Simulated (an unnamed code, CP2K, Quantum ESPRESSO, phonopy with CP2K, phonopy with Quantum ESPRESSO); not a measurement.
## KBe3 (Fm-3m): zone-centre modes from displaced atoms

Wanted: relaxed cell and Γ modes of KBe3 (Fm-3m), from more than one program.

Program: the unnamed code. Level of theory: DFT PBE, scalar-relativistic, plane waves, PAW (first level). Results are calculated unless marked as measured.

The structure was built from a prototype and need not be the compound's stable phase.

### 1. Set-up

Symmetry: Fm-3m, No. 225, cubic system. Conventional cell: a = 7.170 Å, b = 7.170 Å, c = 7.170 Å, α = 90.00°, β = 90.00°, γ = 90.00°. Nearest to K lie 8 Be at 3.10 Å. Nearest to Be lie 8 Be at 3.10 Å. Nearest to Be lie 4 Be at 3.10 Å and 4 K at 3.10 Å. Farther neighbours are not listed.

### 2. A probe with smearing

A cheap run with smearing and empty bands tells whether the crystal has a gap, which sets the smearing width and the k meshes later on.

File input.yaml:

```yaml
crystal:
  lattice:
    - [-3.5851238, 0.0, 3.5851238]
    - [0.0, 3.5851238, 3.5851238]
    - [-3.5851238, 3.5851238, 0.0]
  atoms:
    - { symbol: K, position: [0.0, 0.0, 0.0] }
    - { symbol: Be, position: [0.5, 0.5, 0.5] }
    - { symbol: Be, position: [0.75, 0.75, 0.75] }
    - { symbol: Be, position: [0.25, 0.25, 0.25] }
kpoints:
  mp_grid: { grid: [4, 4, 4] }
hamiltonian:
  xc: pbe
scf:
  occupations: { method: gaussian, width: 0.1 }
output:
  forces: true
  stress: true
  eigenvalues: true
```

Command:

```bash
$ dft run input.yaml --threads 2 --pin off --max-ram 5120MiB --backend cpu --events-out ev --progress --plain --runs-dir out
```

Numbers of over 12 decimals in the logs are rounded to 6 here.

Log:

```text
Engine: dft, aarch64-unknown-linux-gnu
Pseudopotentials: kind: paw
Pseudopotential: K, paw, valence charge 9, recommended cutoff 420 eV (normal), K.paw
Pseudopotential: Be, paw, valence charge 2, recommended cutoff 420 eV (normal), Be.paw
Functional definition: PBE
  parameter kappa = 0.804
  parameter beta = 0.066725
  exchange = pbe_x(kappa = kappa, mu = beta*pi^2/3)
  correlation = pbe_c(beta = beta)
Crystal: 4 atoms, lattice volume = 92.160 Å³
Basis set: ecut = 420 eV, 1807 PW (Γ), exchange–correlation on 72×72×72 points (8 copies of the dense FFT grid, shifted against one another)
Bands: 12, of which v1, the nominal top of the filled ones, is band 8 counted from 1 (7 counted from 0)
Symmetry: 48 space group operations
Space group: Fm-3m (ITA 225), of the structure as read, at distance tolerance 4.5e-5 Å
k-points: 8 of 64
Non-local potential: K, projectors of the file, l = 0: 3, l = 1: 2, l = 2: 2
[...]
E_smearing   = -0.007629  (= −TS)
  E_closure    = -0.000000  (closes the sum)
  Σ components = -1809.889914   (vs F -1809.889914, Δ=0.00e0)
--- Forces (eV/Å), atoms counted from 1 ---
  atom   1  K      0.00000000     0.00000000    -0.00000000
  atom   2  Be    -0.00000000    -0.00000000    -0.00000000
  atom   3  Be    -0.00000000     0.00000000     0.00000000
  atom   4  Be    -0.00000000     0.00000000     0.00000000
  max |Σ_I F_I| component: 2.78e-17 eV/Å
--- Stress (GPa, compression-positive) ---
       -6.758889      -0.000000      -0.000000
        0.000000      -6.758889      -0.000000
       -0.000000       0.000000      -6.758889
  P = ⅓ Tr σ = -6.7589 GPa (-67.589 kbar)
--- Band table (eV; the first three rows and the last of 8) ---
  k-point 0: bands = [... 4 lower, -2.6850, 3.4256, 3.4256, 3.4256, 3.8023, 4.5957, 4.5957, 4.5957]
  k-point 1: bands = [... 4 lower, -2.1550, 1.3149, 3.1818, 3.1818, 3.7955, 4.6861, 4.6861, 5.5780]
  k-point 2: bands = [... 4 lower, -0.8541, -0.5824, 2.9317, 2.9317, 3.6269, 4.9094, 4.9094, 5.4040]
  k-point 7: bands = [... 4 lower, 0.0024, 0.3188, 0.3188, 1.5698, 4.4830, 4.4830, 6.5079, 7.0773]
[key lines of the parts left out:]
SCF converged after 6 iterations
Free energy (F): -1809.889914 eV
Fermi energy:    2.695805 eV
```

It took 0.47 s on 2 threads of Arm Neoverse V2, shared host; peak memory 0.29 GiB.

Worked out from the results:

```yaml
pressure: -6.759 GPa
volume_per_atom: 23.04 Å³
gap_on_the_k_mesh: 0 eV
```

No gap opens on this mesh, so smearing is kept; the start stands at -6.8 GPa.

### 3. Relaxation

Harmonic phonons need atoms free of forces, and the cell at zero pressure is wanted, so the reference level first brings cell and atoms to rest.

Edit input.yaml of step 2 so:

```diff
@@ -11,3 +11,3 @@
 kpoints:
-  mp_grid: { grid: [4, 4, 4] }
+  mp_grid: { grid: [8, 8, 8] }
 hamiltonian:
@@ -20 +20,6 @@
   eigenvalues: true
+relax:
+  adjacent_minimum: "off"
+  f_tol: 0.005
+  max_steps: 80
+  cell: { stress_tol: 0.05 }
```

Log:

```text
[...]
Crystal: 4 atoms, lattice volume = 92.160 Å³
Basis set: ecut = 420 eV, 1807 PW (Γ), exchange–correlation on 72×72×72 points (8 copies of the dense FFT grid, shifted against one another)
Bands: 12, of which v1, the nominal top of the filled ones, is band 8 counted from 1 (7 counted from 0)
Symmetry: 48 space group operations
[...]
k-points: 29 of 512
[...]
SCF iter   1: F=—  HF=-1809.917253 eV  |F-HF|=—  |Δ(HF+E_count)|=         —  Δρ=1.70e-3  dr2=6.44e-3  ethr=1.77e-3  ⟨swp⟩=5.6  Hψ=2118  notcnv=0
[...]
SCF iter   6: F=-1809.914415 eV  HF=-1809.914415 eV  |F-HF|=1.34e-10  |Δ(HF+E_count)|=   1.29e-7  Δρ=3.37e-6  dr2=1.38e-8  ethr=6.67e-10  ⟨swp⟩=5.8  Hψ=1622  notcnv=0
SCF 1 converged in 6 iterations: F = -1809.914415 eV  dr2 = 1.38e-8
[...]
relax step   1: F+E_penalty+E_count = -1809.91441506 eV  Δ(F+E_penalty+E_count) = +0.000e0 eV  max|allowed force component| = 2.082e-17 eV/Å  Δτ_max = 0.0000 Å  P = -6.518 GPa  Ω = 92.160 Å³  (6 SCF iters, dr2 threshold 1.00e-7 eV, accepted)
[...]
relax step   2: F+E_penalty+E_count = -1810.38582363 eV  Δ(F+E_penalty+E_count) = -4.714e-1 eV  max|allowed force component| = 3.701e-17 eV/Å  Δτ_max = 0.0000 Å  P = -4.883 GPa  Ω = 79.328 Å³  energy of the carried Pulay correction = +9.443e-4 eV  (5 SCF iters, dr2 threshold 4.00e-7 eV, accepted)
[...]
relax step   4: F+E_penalty+E_count = -1810.61373803 eV  Δ(F+E_penalty+E_count) = -2.548e-3 eV  max|allowed force component| = 2.573e-17 eV/Å  Δτ_max = 0.0000 Å  P = +0.238 GPa  Ω = 66.139 Å³  energy of the carried Pulay correction = +2.075e-3 eV  (4 SCF iters, dr2 threshold 4.00e-7 eV, accepted)
[...]
relax step   6: F+E_penalty+E_count = -1810.61318371 eV  Δ(F+E_penalty+E_count) = +8.077e-4 eV  max|allowed force component| = 1.764e-17 eV/Å  Δτ_max = 0.0000 Å  P = -0.009 GPa  Ω = 66.519 Å³  stress off target by 8.65e-3 GPa  SCF on the basis re-selected at this cell (its energy is not comparable with the rows above)  (5 SCF iters)
basis re-selected at this cell: Δ(F+E_penalty+E_count) = +8.077e-4 eV, ΔP = -0.015 GPa vs the last step (what re-selecting the basis moved, of the pressure what is left beyond the Pulay correction that the steps carried, after the strain that the cell walked since its last selection, with what the two solves' SCF thresholds leave and, on support functions, any second-order correction that the steps lacked; it is no measure of the basis error at this ecutwfc). The dense FFT grid was sized anew with the basis: this SCF ran on 32×32×32 points, the steps before it on 36×36×36, so part of this shift can come from that change (see relax.cell in the input reference). [rest of the remark cut]
SCF converged after 5 iterations
Free energy (F): -1810.613184 eV
[...]
Internal energy: -1810.598719 eV  (E = F + TS)
E sigma→0 (E₀):  -1810.605951 eV
Entropy (-TS):   -0.014465 eV (-3.616 meV/atom)
Fermi energy:    4.641386 eV
[...]
--- Stress (GPa, compression-positive) ---
       -0.008651      -0.000000       0.000000
       -0.000000      -0.008651       0.000000
        0.000000       0.000000      -0.008651
  P = ⅓ Tr σ = -0.0087 GPa (-0.087 kbar)
--- Band table (eV; the first three rows and the last of 29) ---
  k-point 0: bands = [... 4 lower, -1.4186, 5.2701, 5.2701, 5.2701, 7.0608, 7.0608, 7.0608, 7.5132]
  k-point 1: bands = [... 4 lower, -1.2293, 4.5107, 5.2381, 5.2381, 6.9553, 6.9553, 7.1198, 8.1918]
  k-point 2: bands = [... 4 lower, -0.6966, 3.3154, 5.0636, 5.0636, 7.0144, 7.0205, 7.0205, 9.1805]
  k-point 28: bands = [... 4 lower, 1.7840, 2.4581, 2.4581, 3.3158, 7.0054, 7.0054, 9.9890, 10.1409]
--- Relaxed structure (5 steps of the walk, 5 accepted, 1 SCFs on fresh bases) ---
  F+E_penalty+E_count = -1810.61318371 eV   max|allowed force component| = 1.764e-17 eV/Å   (the final SCF, on the basis selected at the relaxed cell)
  cell:  # Å, volume = 66.5193 Å³
    - [-3.215924, 0, 3.215924]
    - [0, 3.215924, 3.215924]
    - [-3.215924, 3.215924, 0]
  atoms:
    - { symbol: K, position: [0, 0, 0] }
    - { symbol: Be, position: [0.5, 0.5, 0.5] }
    - { symbol: Be, position: [0.750000, 0.750000, 0.750000] }
    - { symbol: Be, position: [0.25, 0.25, 0.25] }
```

Wall time 5.8 s (2 threads); peak memory 0.36 GiB; 11 s of CPU time.

Step by step:

```tsv
step	energy less that of the first step (eV)	largest force component (eV/Å)	pressure (GPa)	volume (Å³)
1	0.0000	0.0000	-6.52	92.16
2	-0.4714	0.0000	-4.88	79.33
3	-0.6968	0.0000	-0.70	67.75
4	-0.6993	0.0000	0.24	66.14
5	-0.6996	0.0000	0.01	66.52
6*	-0.6988	0.0000	-0.01	66.52
```

Relaxation steps marked * repeat the geometry before them on a plane-wave basis chosen anew for their cell, so energy and pressure can jump there.

Forces are held to the 48 operations that the run works with; a distortion that breaks them can't arise in this run.

```tsv
conventional cell, symmetrised	before	after	change
a (Å)	7.170	6.432	-10.3 %
b (Å)	7.170	6.432	-10.3 %
c (Å)	7.170	6.432	-10.3 %
volume (Å³/atom)	23.04	16.63	-27.8 %
```

Worked out from the results:

```
pressure        : -0.008651 GPa
volume per atom : 16.63 Å³
```

### 4. Relaxation

The relaxed cell has no gap, so the search is taken up again with smearing on a denser mesh.

input.yaml, the sections that differ from step 3:

```yaml
crystal:
  lattice:
    - [-3.2159243922, 0.0, 3.2159243922]
    - [0.0, 3.2159243922, 3.2159243922]
    - [-3.2159243922, 3.2159243922, 0.0]
  atoms:
    - { symbol: K, position: [0.0, 0.0, 0.0] }
    - { symbol: Be, position: [0.5, 0.5, 0.5] }
    - { symbol: Be, position: [0.75, 0.75, 0.75] }
    - { symbol: Be, position: [0.25, 0.25, 0.25] }
kpoints:
  mp_grid: { grid: [10, 10, 10] }
output:
  forces: true
  stress: true
  eigenvalues: true
  write_density: true
  write_potential: true
  elf: true
  volumetric_format: npy
# hamiltonian, scf, relax: as in step 3
```

Log:

```text
[...]
Crystal: 4 atoms, lattice volume = 66.519 Å³
Basis set: ecut = 420 eV, 1291 PW (Γ), exchange–correlation on 64×64×64 points (8 copies of the dense FFT grid, shifted against one another)
Bands: 12, of which v1, the nominal top of the filled ones, is band 8 counted from 1 (7 counted from 0)
Symmetry: 48 space group operations
[...]
k-points: 47 of 1000
[...]
SCF iter   1: F=—  HF=-1810.618506 eV  |F-HF|=—  |Δ(HF+E_count)|=         —  Δρ=1.66e-3  dr2=2.49e-3  ethr=1.77e-3  ⟨swp⟩=6.1  Hψ=3529  notcnv=0
[...]
SCF iter   6: F=-1810.616335 eV  HF=-1810.616335 eV  |F-HF|=2.62e-9  |Δ(HF+E_count)|=   7.71e-9  Δρ=1.96e-6  dr2=3.83e-9  ethr=4.04e-10  ⟨swp⟩=5.5  Hψ=3058  notcnv=0
SCF 1 converged in 6 iterations: F = -1810.616335 eV  dr2 = 3.83e-9
[...]
relax step   1: F+E_penalty+E_count = -1810.61633531 eV  Δ(F+E_penalty+E_count) = +0.000e0 eV  max|allowed force component| = 1.156e-17 eV/Å  Δτ_max = 0.0000 Å  P = +0.006 GPa  Ω = 66.519 Å³  (6 SCF iters, dr2 threshold 1.00e-7 eV, accepted)
[...]
eigensolver tolerance schedule: the retry pair's looser diagonalisation over-reported the residual by 33610.10 of it (diagonalisation noise at an unbounded share of the residual, at the tolerance the schedule requests for it); recorded, not acted on — ethr = c·dr2/N_el stays at c = 1.0e-1
[...]
SCF 2 converged in 5 iterations: F = -1810.616335 eV  dr2 = 1.55e-11
relax step   2: F+E_penalty+E_count = -1810.61633531 eV  Δ(F+E_penalty+E_count) = -1.260e-9 eV  max|allowed force component| = 1.619e-17 eV/Å  Δτ_max = 0.0000 Å  P = +0.006 GPa  Ω = 66.519 Å³  stress off target by 6.20e-3 GPa  SCF on the basis re-selected at this cell (its energy is not comparable with the rows above)  (5 SCF iters)
basis re-selected at this cell: Δ(F+E_penalty+E_count) = -1.260e-9 eV, ΔP = +0.000 GPa vs the last step (what re-selecting the basis moved, of the pressure what is left beyond the Pulay correction that the steps carried, after the strain that the cell walked since its last selection, with what the two solves' SCF thresholds leave and, on support functions, any second-order correction that the steps lacked; it is no m [...]
SCF converged after 5 iterations
Free energy (F): -1810.616335 eV
[...]
Internal energy: -1810.600888 eV  (E = F + TS)
E sigma→0 (E₀):  -1810.608612 eV
Entropy (-TS):   -0.015447 eV (-3.862 meV/atom)
Fermi energy:    4.647447 eV
[...]
--- Stress (GPa, compression-positive) ---
        0.006195       0.000000       0.000000
        0.000000       0.006195      -0.000000
       -0.000000      -0.000000       0.006195
  P = ⅓ Tr σ = 0.0062 GPa (0.062 kbar)
--- Band table (eV; the first three rows and the last of 47) ---
  k-point 0: bands = [... 4 lower, -1.4190, 5.2713, 5.2713, 5.2713, 7.0582, 7.0582, 7.0582, 7.5151]
  k-point 1: bands = [... 4 lower, -1.2972, 4.7348, 5.2534, 5.2534, 6.9786, 6.9786, 7.1296, 7.9673]
  k-point 2: bands = [... 4 lower, -0.9467, 3.7967, 5.1532, 5.1532, 6.9467, 6.9467, 7.0544, 8.8862]
  k-point 46: bands = [... 4 lower, 1.7180, 2.3065, 2.6533, 3.4245, 6.3228, 7.7146, 9.6604, 9.9534]
--- Relaxed structure (1 steps of the walk, 1 accepted, 1 SCFs on fresh bases) ---
[...]
cell:  # Å, volume = 66.5193 Å³
    - [-3.2159243922, 0.0, 3.2159243922]
    - [0.0, 3.2159243922, 3.2159243922]
    - [-3.2159243922, 3.2159243922, 0.0]
  atoms:
    - { symbol: K, position: [0.0, 0.0, 0.0] }
    - { symbol: Be, position: [0.500000, 0.500000, 0.500000] }
    - { symbol: Be, position: [0.750000, 0.750000, 0.750000] }
    - { symbol: Be, position: [0.250000, 0.250000, 0.250000] }
```

Wall time 2.5 s (2 threads); peak memory 0.35 GiB; 4.7 s of CPU time.

Little changed from the start: no atom moved by 0.005 Å and no cell edge by 0.1 %.

Worked out from the results:

```
pressure : 0.006195 GPa
```

### 5. Tight relaxation

Linear response wants forces and stress near zero, so the relaxation is tightened. Mesh or smearing change with it, which can move the cell a little.

input.yaml, the sections that differ from step 4:

```yaml
scf:
  occupations: { method: methfessel_paxton, width: 0.15 }
output:
  forces: true
  stress: true
  eigenvalues: true
relax:
  adjacent_minimum: "off"
  f_tol: 0.001
  max_steps: 60
  cell: { stress_tol: 0.01 }
# crystal, kpoints, hamiltonian: as in step 4
```

Log:

```text
[...]
Crystal: 4 atoms, lattice volume = 66.519 Å³
Basis set: ecut = 420 eV, 1291 PW (Γ), exchange–correlation on 64×64×64 points (8 copies of the dense FFT grid, shifted against one another)
Bands: 12, of which v1, the nominal top of the filled ones, is band 8 counted from 1 (7 counted from 0)
Symmetry: 48 space group operations
[...]
k-points: 47 of 1000
[...]
SCF iter   1: F=—  HF=-1810.611628 eV  |F-HF|=—  |Δ(HF+E_count)|=         —  Δρ=1.67e-3  dr2=2.52e-3  ethr=1.77e-3  ⟨swp⟩=5.8  Hψ=3469  notcnv=0
[...]
SCF iter   5: F=-1810.609443 eV  HF=-1810.609443 eV  |F-HF|=6.01e-9  |Δ(HF+E_count)|=   2.28e-6  S|Δr|=    0.00e0  Δρ=8.54e-6  dr2=5.86e-8  ethr=6.67e-10  ⟨swp⟩=3.3  Hψ=2210  notcnv=0
SCF 1 converged in 5 iterations: F = -1810.609443 eV  dr2 = 5.86e-8
[...]
relax step   1: F+E_penalty+E_count = -1810.60944258 eV  Δ(F+E_penalty+E_count) = +0.000e0 eV  max|allowed force component| = 1.041e-17 eV/Å  Δτ_max = 0.0000 Å  P = +0.018 GPa  Ω = 66.519 Å³  (5 SCF iters, dr2 threshold 1.00e-7 eV, accepted)
[...]
relax step   2: F+E_penalty+E_count = -1810.60943985 eV  Δ(F+E_penalty+E_count) = +2.734e-6 eV  max|allowed force component| = 3.296e-17 eV/Å  Δτ_max = 0.0000 Å  P = -0.009 GPa  Ω = 66.565 Å³  energy of the carried Pulay correction = -4.166e-6 eV  (4 SCF iters, dr2 threshold 8.44e-10 eV, accepted)
[...]
relax step   3: F+E_penalty+E_count = -1810.60944944 eV  Δ(F+E_penalty+E_count) = -9.598e-6 eV  max|allowed force component| = 2.544e-17 eV/Å  Δτ_max = 0.0000 Å  P = -0.009 GPa  Ω = 66.565 Å³  stress off target by 8.77e-3 GPa  SCF on the basis re-selected at this cell (its energy is not comparable with the rows above)  (6 SCF iters)
[...]
SCF converged after 6 iterations
Stability not checked: this state was not tested for a lower state beside it, because cold or Methfessel-Paxton smearing, or corrected tetrahedra, fill the levels in a way that the test cannot read (fill_not_monotonic; see scf.lower_state_search)
Free energy (F): -1810.609449 eV
[...]
Internal energy: -1810.606459 eV  (E = F + TS)
E sigma→0 (E₀):  -1810.608702 eV
Entropy (-TS):   -0.002991 eV (-0.748 meV/atom)
Fermi energy:    4.640650 eV
[...]
--- Stress (GPa, compression-positive) ---
       -0.008772      -0.000000       0.000000
       -0.000000      -0.008772       0.000000
        0.000000       0.000000      -0.008772
  P = ⅓ Tr σ = -0.0088 GPa (-0.088 kbar)
--- Band table (eV; the first three rows and the last of 47) ---
  k-point 0: bands = [... 4 lower, -1.4224, 5.2668, 5.2668, 5.2668, 7.0524, 7.0524, 7.0524, 7.5059]
  k-point 1: bands = [... 4 lower, -1.3006, 4.7301, 5.2489, 5.2489, 6.9730, 6.9730, 7.1230, 7.9589]
  k-point 2: bands = [... 4 lower, -0.9504, 3.7918, 5.1487, 5.1487, 6.9412, 6.9412, 7.0470, 8.8776]
  k-point 46: bands = [... 4 lower, 1.7138, 2.3010, 2.6480, 3.4201, 6.3170, 7.7084, 9.6524, 9.9465]
--- Relaxed structure (2 steps of the walk, 2 accepted, 1 SCFs on fresh bases) ---
[...]
cell:  # Å, volume = 66.5654 Å³
    - [-3.216667, 0, 3.216667]
    - [0, 3.216667, 3.216667]
    - [-3.216667, 3.216667, 0]
  atoms:
    - { symbol: K, position: [0, 0, 0] }
    - { symbol: Be, position: [0.5, 0.5, 0.5] }
    - { symbol: Be, position: [0.75, 0.75, 0.75] }
    - { symbol: Be, position: [0.25, 0.25, 0.25] }
```

The job ended after 3.1 s (2 threads; peak memory 0.34 GiB; 6 s of CPU time).

Little changed from the start: no atom moved by 0.005 Å and no cell edge by 0.1 %.

Numbers from this step:

- pressure: -0.008772 GPa
- volume per atom: 16.64 Å³

The pressure is down to 0.009 GPa, small enough for phonons.

[end of part 1 of 3]

[Host names and launcher messages were left out of these logs when they were recorded.]

[Logs are printed without paths, hosts, clocks, repeated set-up lines and the standing remarks that a program may print on its own settings, such as how far it seeks lower states.]

[Hosts, paths, dates, database ids (printed as entryN), source tags and the programs' standing remarks are cut or masked in the printed files.]

[This study's Quantum ESPRESSO runs used version 7.5.]
